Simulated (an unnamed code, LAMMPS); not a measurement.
# A frame of liquid 54SiO2-18Na2O-14BaO-14ZnO (mol %) from 2500 K, run at 600 K (76 atoms): a short ab initio trajectory, part 3 of 3

Aim: follow a frame of liquid 54SiO2-18Na2O-14BaO-14ZnO (mol %) from 2500 K, run at 600 K (76 atoms) for a short time with forces from DFT, then look at structure and electrons in the last frame.

unnamed code; Kohn-Sham DFT, PBEsol, PAW (set soft_2), plane waves.

The cell: 15 Si, 10 Na, 4 Ba, 4 Zn and 43 O. The network of bonds at the start is that of the classical potential that made the cell. The cell was made at 2500 K but the dynamics is set to 600 K: the trajectory isn't one at 2500 K. The Brillouin zone is sampled at Γ only, in a cell whose shortest periodic width is 10 Å. No spin–orbit coupling is included.

So far, density (g/cm³): step 4 (local order late in the run) 3.23.

## 5. Single point at the last frame (continued)

States in the cell by windows of 1 eV, zero at the Fermi level; the larger projections on atomic orbitals stand beside the total:

```
from (eV)  to (eV)  total   O p  Si p  Zn d  Ba p
      -14      -13    0.0   0.0   0.0   0.0   0.0
      -13      -12   18.3   0.9   0.1   0.0  17.0
      -12      -11    7.4   1.3   0.2   0.0   5.4
      -11      -10    4.6   3.0   0.3   0.0   0.0
      -10       -9    9.7   6.4   0.8   0.1   0.1
       -9       -8    8.2   5.6   0.9   0.3   0.0
       -8       -7   23.8  14.9   2.8   4.1   0.1
       -7       -6   41.5  17.8   2.3  19.1   0.1
       -6       -5   42.7  27.6   2.7   8.6   0.2
       -5       -4   44.9  35.9   2.1   3.2   0.2
       -4       -3   48.4  42.7   1.2   1.9   0.2
       -3       -2   59.1  54.0   1.0   2.0   0.2
       -2       -1   13.4  12.5   0.1   0.3   0.0
       -1        1    0.0   0.0   0.0   0.0   0.0
        1        2    2.0   0.1   0.0   0.0   0.0
        2        3    2.0   0.3   0.1   0.0   0.0
        3        4   17.6   1.7   1.4   0.0   0.0
        4        5   26.1   2.1   3.2   0.0   0.0
```

The curve was stored every 0.10 eV, coarse against its broadening of 0.08 eV, so these counts are rough.

Between -26 and -14 eV lie 146 more states.

The stored curve holds about 468 of the 496 electrons; the rest, give or take the few that broadening carries across the Fermi level, lie in deeper levels below its range.

The levels nearest the highest filled one (over half full), pooled over k-points and spins:

```
level less the highest filled one (eV)  occupation
                                -0.502           2
                                -0.482           2
                                -0.443           2
                                -0.379           2
                               -0.0917           2
                                     0           2
                                  2.89           0
                                  4.24           0
                                  4.59           0
                                  4.61           0
                                  4.83           0
                                  4.86           0
```

Electrostatic potential energy in the ab plane at fractional z = 0.542, with atoms of Si and Na and Ba and O within 0.2 Å of it. With pseudopotentials it is smooth inside the atoms' cores, unlike the true potential.

Values in eV, 13 rows by 16 columns, each cell a mean:
```
-23 -25  -6  -9   7   9  10   9   8   4  -1   4   8   9   9   2
-36 -37 -13 -13   6   8   9   9   7 -12 -40 -15   7  10   9  -2
 -7  -5   5   5  -1  -6   0   7   8   2 -12   0   8  10  10   6
 -8   1   7  -1 -27 -35 -23   2   2  -8   5   8   4  -1   6   2
-21   4   7   0 -25 -35 -22   3 -12 -34  -6   2 -22 -36 -18 -35
-22   5   9   7   0  -5   1   7   9   5   1   0   3  -1 -13 -36
  6   9  10   9   8   7   7   8   8   7   4   6  10  10   6   3
  9   9   9   9   9   9   9   7  -1 -10  -4   5  11  10   9   9
  7   7   8   8   9   9   9   7  -4 -16  -1   9  11  10  10   8
  7   7   8   8   8   8   9   9  -3   3   9  10  11   9   2   8
  8   9   9   8   5   5   8   0 -36 -14  11  11  11  -5 -33  -3
  8   9   9   7   2  -1   5   7  -1   6  11  11  10   6  -2   5
  6   6   7   7   5   5   7   8   8   8   9  10  10   8   7   7
```
Columns run along a (10.3 Å; values clipped at the 3rd and 97th percentile), rows up along b (10.3 Å). Atoms in or near the plane, at fractional coordinates: Si at (0.97, 0.60), Si at (0.06, 0.90), Na at (0.65, 0.87), Ba at (0.33, 0.69), O at (0.57, 0.66), O at (0.82, 0.65), O at (0.53, 0.18).

Valence density in the ab plane at fractional z = 0.542, with atoms of Si and Na and Ba and O within 0.2 Å of it. It is the smooth field of the valence electrons, not physical close to the nuclei.

Ten steps, logarithmic in the rise over the least value, from '0' (0 e/Å³) to '9' (13 e/Å³), each cell a mean:
```
22223443100000000011000000112
21235664200000000356310000123
21135664200000001699720000122
23223433110000001699720000012
44422112222210001355310000012
55531113444421112221001111013
55421124544542245532113443223
33311134534542368753235775323
22210024555432367753236886421
22110012344321235542234665311
22110000121100012222222332222
22100000000000001123221111122
11000000000000011234421000111
00000000000000123345431000000
00000000000000135543320000000
00000000000000135532100000000
00000000000001123321000001110
00000000000002344310000123321
10000000000013676420000246653
10000000000024787520000257763
10000000122113566410000245653
10000000132111233210000123321
11100000111111111000000011111
22111111000110000000000000111
```
Columns run along a (10.3 Å), rows up along b (10.3 Å). Atoms in or near the plane, at fractional coordinates: Si at (0.97, 0.60), Si at (0.06, 0.90), Na at (0.65, 0.87), Ba at (0.33, 0.69), O at (0.57, 0.66), O at (0.82, 0.65), O at (0.53, 0.18).

Mean Löwdin charges: Ba +1.84, Na +0.78, O -0.91, Si +1.57, Zn +1.49 e (they miss 1.1 % of the electrons, so they add up to more than the cell's charge).

Local excerpt of 13 atoms (numbers count through the whole input) about Ba29, one of the 4 Ba atoms; x, y, z are measured from there.

```
atom      x      y      z  distance (Å)  bonds  Löwdin charge (e)     Fx     Fy  Fz (eV/Å)
Ba29   0.00   0.00   0.00          0.00      6               1.84  -0.49  -0.13       0.85
 O61   0.89   1.87   1.56          2.60      4              -1.01  -0.62  -0.09       1.17
 O76  -0.23   0.16  -2.58          2.60      4              -0.84   0.32  -0.83      -0.21
 O66  -2.42   0.91  -0.61          2.65      3              -0.97  -0.90   1.68       0.99
 O34   1.51  -1.83  -1.21          2.66      3              -0.98  -0.38   1.05      -1.57
 O70  -1.42  -1.12   2.48          3.07      5              -0.98   0.77   0.35      -0.51
 O45  -1.00  -2.46  -1.91          3.27      3              -0.78   0.05   0.51      -0.51
 O52   2.93  -1.35   0.78          3.32      3              -0.81  -0.29  -0.29       0.17
 O63  -1.06  -3.22   0.64          3.45      4              -0.84  -1.06   0.08      -0.01
 O55  -0.36   2.86  -1.93          3.47      2              -0.80   0.13  -0.09      -0.35
 Si5  -1.00  -1.31  -3.16          3.57      4               1.61  -0.27  -0.50       0.27
Si12  -0.08   1.72  -3.15          3.59      4               1.65  -4.46   0.52       0.00
 Si9   2.51  -2.57  -0.29          3.61      4               1.49   2.38  -1.31       0.10
```

The column of bonds counts only the pairs O-Si within 2.16 Å, O-Na within 3.09 Å, O-Ba within 3.29 Å, O-Zn within 2.50 Å; other neighbours, such as metal atoms beside each other in a compound, aren't counted, and periodic images can show an atom twice.

## 6. Results

```yaml
mean_temperature_second_half: 867.2 K
temperature_swing_second_half: 108.6 K
slope_of_the_conserved_energy_against_time_by_least_squares: -1.356 meV/atom/ps
free_energy_per_atom: -1116.3791 eV/atom
pressure: -2.121 GPa
r_m_s_force_component: 1.102 eV/Å
spacing_of_highest_filled_and_lowest_empty_level: 2.894 eV
wall_time_of_the_2_dft_runs: 23 min
```

**Reading.** Over the second half of 277 fs the temperature averages 867 K, falling from about 987 to 732 K (means over the first and last quarter of that half). The conserved energy stays within 0.83 meV/atom, peak to peak. The mean temperature of 867 K lies well off the 600 K of the input, so the thermostat hasn't yet brought the run to equilibrium. The run spans 0.28 ps, too short for its means to be equilibrium values. Counting bonds to Si alone, not to Zn, 42 % of the oxygens join two of these atoms and 58 % one. The highest filled and lowest empty levels differ by 2.89 eV (at Γ alone); a semilocal functional tends to put such gaps too low. In a disordered cell it changes from sample to sample and from frame to frame.

**Limits.** The pressure of -2.1 GPa is that of one thermal frame at a volume set beforehand, without the kinetic term.

Measured cost of this study's runs, whether or not they are used above (Ba4Na10Zn4Si15O43, 76 atoms), on shared hosts:

| program | run | level | k-mesh | cutoff | hardware | wall time |
| --- | --- | --- | --- | --- | --- | --- |
| unnamed code | dynamics of 277 steps | PBEsol | 1×1×1 | 420 eV | 4 threads of Arm Neoverse V2 | 23 min |
| unnamed code | SCF and DOS | PBEsol | 1×1×1 | 420 eV | 4 threads of Arm Neoverse V2 | 14 s |

[Logs are printed without paths, hosts, clocks, repeated set-up lines and the standing remarks that a program may print on its own settings, such as how far it seeks lower states.]

[Hosts, paths, dates, database ids (printed as entryN), source tags and the programs' standing remarks are cut or masked in the printed files.]
